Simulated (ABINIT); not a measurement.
# Beyond one shot: KF (Carobbiite)

Wanted: G0W0 and self-consistent gaps of KF (Carobbiite), with the cost of the cycles.

Program: ABINIT 10.8.3. Level of theory: LDA and many-body steps on it, plane waves. Results are calculated unless marked as measured.

## (1) The starting structure

Symmetry: Fm-3m, No. 225, cubic system. The conventional cell has a = 5.344 Å, b = 5.344 Å, c = 5.344 Å, α = 90.00°, β = 90.00°, γ = 90.00°. K has 6 F at 2.67 Å nearest. Nearest to F lie 6 K at 2.67 Å. Farther neighbours and most contacts between anions are not listed.

Structure file:

```cif
data_structure
_symmetry_space_group_name_H-M 'P 1'
_symmetry_Int_Tables_number 1
_cell_length_a 3.7786
_cell_length_b 3.7786
_cell_length_c 3.7786
_cell_angle_alpha 60.000
_cell_angle_beta 60.000
_cell_angle_gamma 60.000
_cell_volume 38.15
loop_
_atom_site_label
_atom_site_type_symbol
_atom_site_fract_x
_atom_site_fract_y
_atom_site_fract_z
_atom_site_occupancy
K1 K 0.00000 0.00000 0.00000 1
F2 F 0.50000 0.50000 0.50000 1
```

The cell and positions come from the Crystallography Open Database and are kept as given unless a step says otherwise.

## (2) Empty states on the mesh, 4×4×4 mesh, 33 bands

This step: ABINIT 10.8.3; DFT, LDA, plane waves, norm-conserving pseudopotentials.

The sums over transitions need many empty states on a uniform mesh; this step solves for them.

Input file run.abi:

```
acell 3*1.0 Angstrom
rprim 
  -0.000000000000 2.671850000000 2.671850000000
  2.671850000000 -0.000000000000 2.671850000000
  2.671850000000 2.671850000000 0.000000000000
ntypat 2
znucl 19 9
natom 2
typat 1 2
xred 
  0.000000000000 0.000000000000 0.000000000000
  0.500000000000 0.500000000000 0.500000000000
pp_dirpath "pseudos"
pseudos "K.upf, F.upf"
ecut 36
ngkpt 4 4 4
nshiftk 1
shiftk 0 0 0
kptopt 1
chksymbreak 0
iscf -2
irdden 1
istwfk *1
nband 33
nbdbuf 4
tolwfr 1e-09
nstep 60
prtvol 0
indata_prefix "in"
outdata_prefix "out"
tmpdata_prefix "tmp"
```

Started as:

```console
$ OMP_NUM_THREADS=1 mpirun -n 4 abinit run.abi > log
```

Numbers of over 12 decimals in the logs are rounded to 6 here.

Log:

```text
.Version 10.8.3 of ABINIT. v10.8.2 released Aug 2026.

 Symmetries : space group Fm -3 m (#225); Bravais cF (face-center cubic)
[... echo of the input left out ...]
== DATASET  1 ==================================================================
-   mpi_nproc: 4, omp_nthreads: 1 (-1 if OMP is not activated)

--- !DatasetInfo
iteration_state: {dtset: 1, }
dimensions: {natom: 2, nkpt: 8, mband: 33, nsppol: 1, nspinor: 1, nspden: 1, mpw: 2685, }
cutoff_energies: {ecut:  36.0, pawecutdg:  -1.0, }
[...]
0.86982    0.86982    0.87595    0.87595    0.87595    0.95985    0.95985    0.95985
   1.03271    1.03271    1.17830    1.38092    1.38092    1.38092    1.45888    1.50464
   1.50464
 prteigrs : prtvol=0 or 1, do not print more k-points.

== END DATASET(S) ==============================================================
================================================================================

 -outvars: echo values of variables after computation  --------
            nband          33
             nkpt           8
          spgroup         225
 [... the other variables as echoed above ...]

 Calculation completed.
```

It took 4.7 s on 4 MPI ranks of Arm Neoverse V1, shared host; peak memory 0.31 GiB.

This step gave:

| Property | Result |
| --- | --- |
| gap | 5.822 eV |
| k of the valence top | 0, 0, 0 |
| k of the conduction bottom | 0, 0, 0 |
| least direct gap | 5.822 eV |
| k points computed | 8 |
| lowest point of the top converged band, above the valence top | 33.40 eV |

On this mesh the gap is 5.822 eV.

The density comes from a self-consistent run that is not shown.

## (3) Screening, 4×4×4 mesh, 29 bands, screening to 87.1 eV

The RPA dielectric matrix is built and inverted for each q.

This step: RPA screening on LDA, plane waves, norm-conserving pseudopotentials.

Changes to run.abi since step 2:

```diff
@@ -20,10 +20,11 @@
 chksymbreak 0
-iscf -2
-irdden 1
 istwfk *1
-nband 33
-nbdbuf 4
-tolwfr 1e-09
-nstep 60
-prtvol 0
+occopt 1
+irdwfk 1
+optdriver 3
+nband 29
+ecuteps 3.2
+inclvkb 2
+awtr 1
+symchi 1
 indata_prefix "in"
```

Log:

```text
.Version 10.8.3 of ABINIT. v10.8.2 released Aug 2026.

 Symmetries : space group Fm -3 m (#225); Bravais cF (face-center cubic)
[... echo of the input left out ...]
== DATASET  1 ==================================================================
-   mpi_nproc: 4, omp_nthreads: 1 (-1 if OMP is not activated)

--- !DatasetInfo
iteration_state: {dtset: 1, }
dimensions: {natom: 2, nkpt: 8, mband: 29, nsppol: 1, nspinor: 1, nspden: 1, mpw: 2685, }
cutoff_energies: {ecut:  36.0, pawecutdg:  -1.0, }
electrons: {nelect:   1.60000000E+01, charge:   0.00000000E+00, occopt:   1.00000000E+00, tsmear:   1.00000000E-02, }

 SCREENING: Calculation of the susceptibility and dielectric matrices

 Based on a program developped by R.W. Godby, V. Olevano, G. Onida, and L. Reining.
 Incorporated in ABINIT by V. Olevano, G.-M. Rignanese, and M. Torrent.
.Using double precision arithmetic ; gwpc =  8

[... cell and pseudopotentials left out ...]
--------------------------------------------------------------------------------

 ==== K-mesh for the wavefunctions ====
 Number of points in the irreducible wedge :     8
[... list of points left out ...]
 Together with 48 symmetry operations and time-reversal symmetry
 yields    64 points in the full Brillouin Zone.

 ==== Q-mesh for the screening function ====
 Number of points in the irreducible wedge :     8
[... list of points left out ...]
 Together with 48 symmetry operations and time-reversal symmetry
 yields    64 points in the full Brillouin Zone.

 setmesh: FFT mesh size selected  =    25x   25x   25
          total number of points  =        15625

 vcoul_init : cutoff-mode = AUXILIARY_FUNCTION
 q-points for optical limit:   1
     1)      0.000010    0.000020    0.000030

- screening: taking advantage of time-reversal symmetry
- Maximum band index for partially occupied states nbvw = 8
- Remaining bands to be divided among processors   nbcw = 21
- Number of bands treated by each node ~5

 Number of electrons calculated from density =   16.0000; Expected =   16.0000
 average of density, n =  0.062152
 r_s =    1.5661
 omega_plasma =   24.0483 [eV]

 calculating chi0 at frequencies [eV] :
  1    0.000000E+00    0.000000E+00
  2    0.000000E+00    2.404829E+01

--------------------------------------------------------------------------------
  q-point number  1        q = ( 0.000000, 0.000000, 0.000000) [r.l.u.]
--------------------------------------------------------------------------------
[... chi0 elements left out ...]
 For q-point:  0.000010 0.000020 0.000030
  dielectric constant =   1.9394
  dielectric constant without local fields =   2.1293

  Average fulfillment of the sum rule on Im[epsilon] for q-point    1 :     32.12  [%]
[... wings left out ...]
  q-point number  2        q = ( 0.250000, 0.000000, 0.000000) [r.l.u.]
--------------------------------------------------------------------------------
[... chi0 elements left out ...]
  Average fulfillment of the sum rule on Im[epsilon] for q-point    2 :     50.69  [%]

 [... 6 further q-points ...]
```

Elapsed: 4 s, on 4 MPI ranks; peak memory 0.47 GiB.

This step gave:

* ε∞ with local fields, on this mesh, along the program's q direction: 1.939
* the same without local fields: 2.129
* plasma frequency: 24.05 eV
* plane waves in the screening matrix: 65

Local fields lower ε∞ by 9 %. On a Γ-centred mesh this coarse the value itself is usually too large, while a short band sum pulls it down.

## (4) G0W0

The self-energy is evaluated for the states that the input lists, and the levels follow from it, in one-shot runs by the linearised quasiparticle equation.

This step: G0W0 on LDA, plane waves, norm-conserving pseudopotentials.

Changes to run.abi since step 3:

```diff
@@ -23,8 +23,15 @@
 irdwfk 1
-optdriver 3
+optdriver 4
 nband 29
+gwcalctyp 0
+ecutsigx 36
+symsigma 1
+nkptgw 1
+kptgw 
+  0.0000000000 0.0000000000 0.0000000000
+bdgw 
+  6 12
 ecuteps 3.2
-inclvkb 2
-awtr 1
-symchi 1
+irdscr 1
+ppmodel 1
 indata_prefix "in"
```

Log:

```text
.Version 10.8.3 of ABINIT. v10.8.2 released Aug 2026.

 Symmetries : space group Fm -3 m (#225); Bravais cF (face-center cubic)
[... echo of the input left out ...]
== DATASET  1 ==================================================================
-   mpi_nproc: 4, omp_nthreads: 1 (-1 if OMP is not activated)

--- !DatasetInfo
iteration_state: {dtset: 1, }
dimensions: {natom: 2, nkpt: 8, mband: 29, nsppol: 1, nspinor: 1, nspden: 1, mpw: 2685, }
cutoff_energies: {ecut:  36.0, pawecutdg:  -1.0, }
electrons: {nelect:   1.60000000E+01, charge:   0.00000000E+00, occopt:   1.00000000E+00, tsmear:   1.00000000E-02, }

 SIGMA: Calculation of the GW corrections

 Based on a program developped by R.W. Godby, V. Olevano, G. Onida, and L. Reining.
 Incorporated in ABINIT by V. Olevano, G.-M. Rignanese, and M. Torrent.
.Using double precision arithmetic ; gwpc =  8

[... cell and pseudopotentials left out ...]
--------------------------------------------------------------------------------

 ==== K-mesh for the wavefunctions ====
 Number of points in the irreducible wedge :     8
[... list of points left out ...]
 Together with 48 symmetry operations and time-reversal symmetry
 yields    64 points in the full Brillouin Zone.

 ==== Q-mesh for screening function ====
 Number of points in the irreducible wedge :     8
[... list of points left out ...]
 Together with 48 symmetry operations and time-reversal symmetry
 yields    64 points in the full Brillouin Zone.

 vcoul_init : cutoff-mode = AUXILIARY_FUNCTION
 q-points for optical limit:   1
     1)      0.000010    0.000020    0.000030
 setmesh: FFT mesh size selected  =    40x   40x   40
          total number of points  =        64000

 Number of electrons calculated from density =   16.0000; Expected =   16.0000
 average of density, n =  0.062152
 r_s =    1.5661
 omega_plasma =   24.0483 [eV]

 === KS Band Gaps ===
  >>>> For spin  1
   Minimum direct gap =   5.8215 [eV], located at k-point      :   0.0000  0.0000  0.0000
   Fundamental gap    =   5.8215 [eV], Top of valence bands at :   0.0000  0.0000  0.0000
                                       Bottom of conduction at :   0.0000  0.0000  0.0000
 SIGMA fundamental parameters:
 PLASMON POLE MODEL  1
 number of plane-waves for SigmaX                 2685
 number of plane-waves for SigmaC and W             65
 number of plane-waves for wavefunctions          2685
 number of bands                                    29
 number of independent spin polarizations            1
 number of spinorial components                      1
 number of k-points in IBZ                           8
 number of q-points in IBZ                           8
 number of symmetry operations                      48
 number of k-points in BZ                           64
 number of q-points in BZ                           64
 number of frequencies for dSigma/dE                 9
 frequency step for dSigma/dE [eV]                0.25
 number of omega for Sigma on real axis              0
 max omega for Sigma on real axis  [eV]           0.00
 zcut for avoiding poles [eV]                     0.10

 EPSILON^-1 parameters (SCR file):
 dimension of the eps^-1 matrix on file             65
 dimension of the eps^-1 matrix used                65
 number of plane-waves for wavefunctions          2685
 number of bands                                    29
 number of q-points in IBZ                           8
 number of frequencies                               2
 number of real frequencies                          1
 number of imag frequencies                          1

 matrix elements of self-energy operator (all in [eV])

 Perturbative Calculation

--- !SelfEnergy_ee
iteration_state: {dtset: 1, }
kpoint     : [   0.000,    0.000,    0.000, ]
spin       : 1
KS_gap     :    5.821
QP_gap     :   10.025
Delta_QP_KS:    4.203
data: !SigmaeeData |
     Band     E0 <VxcDFT>   SigX SigC(E0)      Z dSigC/dE  Sig(E)    E-E0       E
        6  -0.305 -21.597 -29.368   4.970   0.810  -0.234 -23.867  -2.270  -2.575
        7  -0.305 -21.597 -29.368   4.970   0.810  -0.234 -23.867  -2.270  -2.575
        8  -0.305 -21.597 -29.368   4.970   0.810  -0.234 -23.867  -2.270  -2.575
        9   5.516  -8.806  -4.130  -2.525   0.899  -0.113  -6.873   1.933   7.449
       10  10.239 -11.047  -4.836  -2.454   0.893  -0.120  -7.692   3.355  13.593
       11  10.239 -11.047  -4.836  -2.454   0.893  -0.120  -7.692   3.355  13.593
       12  10.239 -11.047  -4.836  -2.454   0.893  -0.120  -7.692   3.355  13.593

== END DATASET(S) ==============================================================
================================================================================

 -outvars: echo values of variables after computation  --------
           etotal      0.0000000000E+00
            nband          29
             nkpt           8
          spgroup         225
 [... the other variables as echoed above ...]

 Calculation completed.
```

It took 2.5 s on 4 MPI ranks; peak memory 0.14 GiB; 9.8 s of CPU time.

Numbers from this step:

```
G0W0 gap on the points computed              : 10.02 eV
starting gap on the mesh                     : 5.822 eV
k of the valence top                         : 0, 0, 0
k of the conduction bottom                   : 0, 0, 0
Z at the valence top                         : 0.81
Z at the conduction bottom                   : 0.899
least direct G0W0 gap on the computed points : 10.02 eV
```

The gap on the mesh goes from 5.82 eV to 10.02 eV, a correction of +4.20 eV.

## (5) Self-consistent COHSEX, cycle 1

This step: self-consistent COHSEX on LDA, plane waves, norm-conserving pseudopotentials.

Changes to run.abi since step 4:

```diff
@@ -25,13 +25,27 @@
 nband 29
-gwcalctyp 0
+gwcalctyp 27
 ecutsigx 36
-symsigma 1
-nkptgw 1
+symsigma 0
+nkptgw 8
 kptgw 
   0.0000000000 0.0000000000 0.0000000000
+  0.2500000000 0.0000000000 0.0000000000
+  0.5000000000 0.0000000000 0.0000000000
+  0.2500000000 0.2500000000 0.0000000000
+  0.5000000000 0.2500000000 0.0000000000
+  -0.2500000000 0.2500000000 0.0000000000
+  0.5000000000 0.5000000000 0.0000000000
+  -0.2500000000 0.5000000000 0.2500000000
 bdgw 
-  6 12
+  1 14
+  1 14
+  1 14
+  1 14
+  1 14
+  1 14
+  1 14
+  1 14
 ecuteps 3.2
 irdscr 1
-ppmodel 1
+rhoqpmix 0.3
 indata_prefix "in"
```

Log:

```text
.Version 10.8.3 of ABINIT. v10.8.2 released Aug 2026.

 Symmetries : space group Fm -3 m (#225); Bravais cF (face-center cubic)
[... echo of the input left out ...]
== DATASET  1 ==================================================================
-   mpi_nproc: 4, omp_nthreads: 1 (-1 if OMP is not activated)

--- !DatasetInfo
iteration_state: {dtset: 1, }
dimensions: {natom: 2, nkpt: 8, mband: 29, nsppol: 1, nspinor: 1, nspden: 1, mpw: 2685, }
cutoff_energies: {ecut:  36.0, pawecutdg:  -1.0, }
electrons: {nelect:   1.60000000E+01, charge:   0.00000000E+00, occopt:   1.00000000E+00, tsmear:   1.00000000E-02, }

 SIGMA: Calculation of the GW corrections

 Based on a program developped by R.W. Godby, V. Olevano, G. Onida, and L. Reining.
 Incorporated in ABINIT by V. Olevano, G.-M. Rignanese, and M. Torrent.
.Using double precision arithmetic ; gwpc =  8

[... cell and pseudopotentials left out ...]
--------------------------------------------------------------------------------

 ==== K-mesh for the wavefunctions ====
 Number of points in the irreducible wedge :     8
[... list of points left out ...]
 Together with 48 symmetry operations and time-reversal symmetry
 yields    64 points in the full Brillouin Zone.

 ==== Q-mesh for screening function ====
 Number of points in the irreducible wedge :     8
[... list of points left out ...]
 Together with 48 symmetry operations and time-reversal symmetry
 yields    64 points in the full Brillouin Zone.

 vcoul_init : cutoff-mode = AUXILIARY_FUNCTION
 q-points for optical limit:   1
     1)      0.000010    0.000020    0.000030
 setmesh: FFT mesh size selected  =    40x   40x   40
          total number of points  =        64000

 Number of electrons calculated from density =   16.0000; Expected =   16.0000
[...]
QP_gap     :   13.818
Delta_QP_KS:    5.823
data: !SigmaeeData |
     Band     E_DFT   <VxcDFT>   E(N-1)  <Hhartree>   SigX  SigC[E(N-1)]    Z     dSigC/dE  Sig[E(N)]  DeltaE  E(N)_pert E(N)_diago
[...]
--- !SelfEnergy_ee
iteration_state: {dtset: 1, }
kpoint     : [  -0.250,    0.500,    0.250, ]
spin       : 1
KS_gap     :    9.634
QP_gap     :   15.631
Delta_QP_KS:    5.997
data: !SigmaeeData |
     Band     E_DFT   <VxcDFT>   E(N-1)  <Hhartree>   SigX  SigC[E(N-1)]    Z     dSigC/dE  Sig[E(N)]  DeltaE  E(N)_pert E(N)_diago
[...]
13    13.862   -14.759    13.862    28.620    -6.944    -4.351     1.000     0.000   -11.295     3.464    17.325    17.150
       14    14.363   -11.568    14.363    25.931    -4.896    -4.162     1.000     0.000    -9.058     2.510    16.873    17.325

 New Fermi energy :        4.733932E-02 Ha ,    1.288168E+00 eV
 New Exchange energy :    -8.418946E+00 Ha ,   -2.290912E+02 eV

 === QP Band Gaps ===
  >>>> For spin  1
   Minimum direct gap =  11.0912 [eV], located at k-point      :   0.0000  0.0000  0.0000
   Fundamental gap    =  11.0912 [eV], Top of valence bands at :   0.0000  0.0000  0.0000
                                       Bottom of conduction at :   0.0000  0.0000  0.0000

 writing QP data on file : out_QPS

 Convergence of QP corrections
 >>>>> For spin  1 <<<<<
.  kptgw no:  1; Maximum DeltaE = (  -8.319   0.000) for band index:  2
.  kptgw no:  2; Maximum DeltaE = (  -8.325   0.000) for band index:  2
.  kptgw no:  3; Maximum DeltaE = (  -8.332   0.000) for band index:  2
[...]
.  kptgw no:  7; Maximum DeltaE = (  -8.334   0.000) for band index:  2
.  kptgw no:  8; Maximum DeltaE = (  -8.335   0.000) for band index:  2

== END DATASET(S) ==============================================================
================================================================================

 -outvars: echo values of variables after computation  --------
           etotal      0.0000000000E+00
            nband          29
             nkpt           8
          spgroup         225
 [... the other variables as echoed above ...]

 Calculation completed.
```

It took 20 s on 4 MPI ranks; peak memory 1 GiB.

This step gave:

```yaml
quasiparticle_gap_on_the_mesh: 11.09 eV
gap_of_the_density_functional_on_the_mesh: 5.822 eV
k_of_the_valence_top: 0, 0, 0
k_of_the_conduction_bottom: 0, 0, 0
z_at_the_valence_top: 1
z_at_the_conduction_bottom: 1
least_direct_quasiparticle_gap_on_the_computed_points: 11.09 eV
```

Against G0W0 in ABINIT (4×4×4 mesh, 29 bands, screening to 87.1 eV, Godby-Needs plasmon pole), the gap moves by +1.067 eV.

(Part 1 of 4 ends here.)

[Paths, hosts, dates, memory and timing lines, banners, echoed tables and standing remarks are left out of the program output.]

[Logs are printed without paths, hosts, clocks, repeated set-up lines and the standing remarks that a program may print on its own settings, such as how far it seeks lower states.]

[Runs of the session that timed out or met a known fault of the program may be left out.]

[Hosts, paths, dates, database ids (printed as entryN), source tags and the programs' standing remarks are cut or masked in the printed files.]

[G0W0 gaps are taken among the corrected bands and points alone; a level outside them can change the order at an edge.]

[Where the unnamed code stands beside ABINIT at settings called matched, ABINIT's density can come from a denser mesh and the files from another edition; pairs whose starting gaps differed by over 0.03 eV were left out, so agreement reads better than it is.]
